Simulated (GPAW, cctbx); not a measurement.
## Reading charge transfer from structure factors

KCrI3, Pm-3m (no. 221), a = 5.7081 Å, b = 5.7081 Å, c = 5.7081 Å, α = 90.00°, β = 90.00°, γ = 90.00°.

| atom | mult. | x | y | z |
| --- | --- | --- | --- | --- |
| I1 | 3 | 0 | 1/2 | 0 |
| Cr1 | 1 | 0 | 0 | 0 |
| K1 | 1 | 1/2 | 1/2 | 1/2 |

The start was made by putting kin elements into a known structure type; the compound need not exist, or be stable, in this form.

Absolute values of the static structure factors of the conventional cell from DFT (PBE, GPAW) against free spherical atoms, in electrons:

```
hkl  d (Å)  free atoms  crystal
010  5.708       54.98    55.04
011  4.036       10.63    10.90
111  3.296      132.17   132.46
020  2.854      165.50   165.45
021  2.553       47.07    46.95
121  2.330       10.50    10.50
022  2.018      147.33   147.13
122  1.903       42.78    42.64
030  1.903       42.78    42.62
031  1.805       10.69    10.70
```

**Question.** Which way does charge move, and which reflections show it best?

Project each element's phase sum on the total phase. At low angle |F| should rise if density moves to atoms that scatter in phase and fall if it moves to atoms that scatter against it.

| hkl | I in phase | Cr in phase | K in phase | change (e) | (%) |
| --- | --- | --- | --- | --- | --- |
| 010 | +1.0 | +1.0 | -1.0 | +0.06 | +0.1 |
| 011 | +1.0 | -1.0 | -1.0 | +0.27 | +2.5 |
| 111 | +3.0 | -1.0 | +1.0 | +0.29 | +0.2 |
| 020 | +3.0 | +1.0 | +1.0 | -0.05 | 0.0 |
| 021 | +1.0 | +1.0 | -1.0 | -0.12 | -0.3 |
| 121 | +1.0 | -1.0 | -1.0 | 0.00 | 0.0 |
| 022 | +3.0 | +1.0 | +1.0 | -0.19 | -0.1 |
| 122 | +1.0 | +1.0 | -1.0 | -0.14 | -0.3 |

Low-angle reflections that set elements apart and change by more than 0.05 e: 010, 011, 111, 021 and 122. The real-space density gives Voronoi charges I -0.16, Cr +0.20, K +0.27 e. The signs that these charges predict hold for 010, 011 and 111 and fail for 021 and 122, so the simple rule can't give the direction here. The reflections see the density near the nuclei and the atoms' change of size and shape; Voronoi cells count what crosses the midplanes.

Wall times of the underlying runs (KCrI3), on shared hosts:

| program | run | level | atoms | k-mesh | cutoff | hardware | wall time |
| --- | --- | --- | --- | --- | --- | --- | --- |
| GPAW | relaxation | PBE, spin-polarised | 5 | 3×3×3 | 570 eV | 4 MPI ranks of Intel Xeon Platinum 8488C (Sapphire Rapids) | 23 s |
| GPAW | SCF and density | PBE, spin-polarised | 5 | 4×4×4 | 450 eV | 4 MPI ranks of Intel Xeon Platinum 8488C (Sapphire Rapids) | 14 s |
| cctbx | structure factors | – | – | – | – | 1 thread of Intel Xeon Platinum 8488C (Sapphire Rapids) | 0.23 s |

Each time is that of one step. Some steps read the files of earlier runs, which need not all be listed here.

[Outputs are excerpts: Python notices, other lines and further rows are left out; steps that failed or that the build refused (PBEsol, TPSS) are not shown.]

[Logs are printed without paths, hosts, clocks, repeated set-up lines and the standing remarks that a program may print on its own settings, such as how far it seeks lower states.]
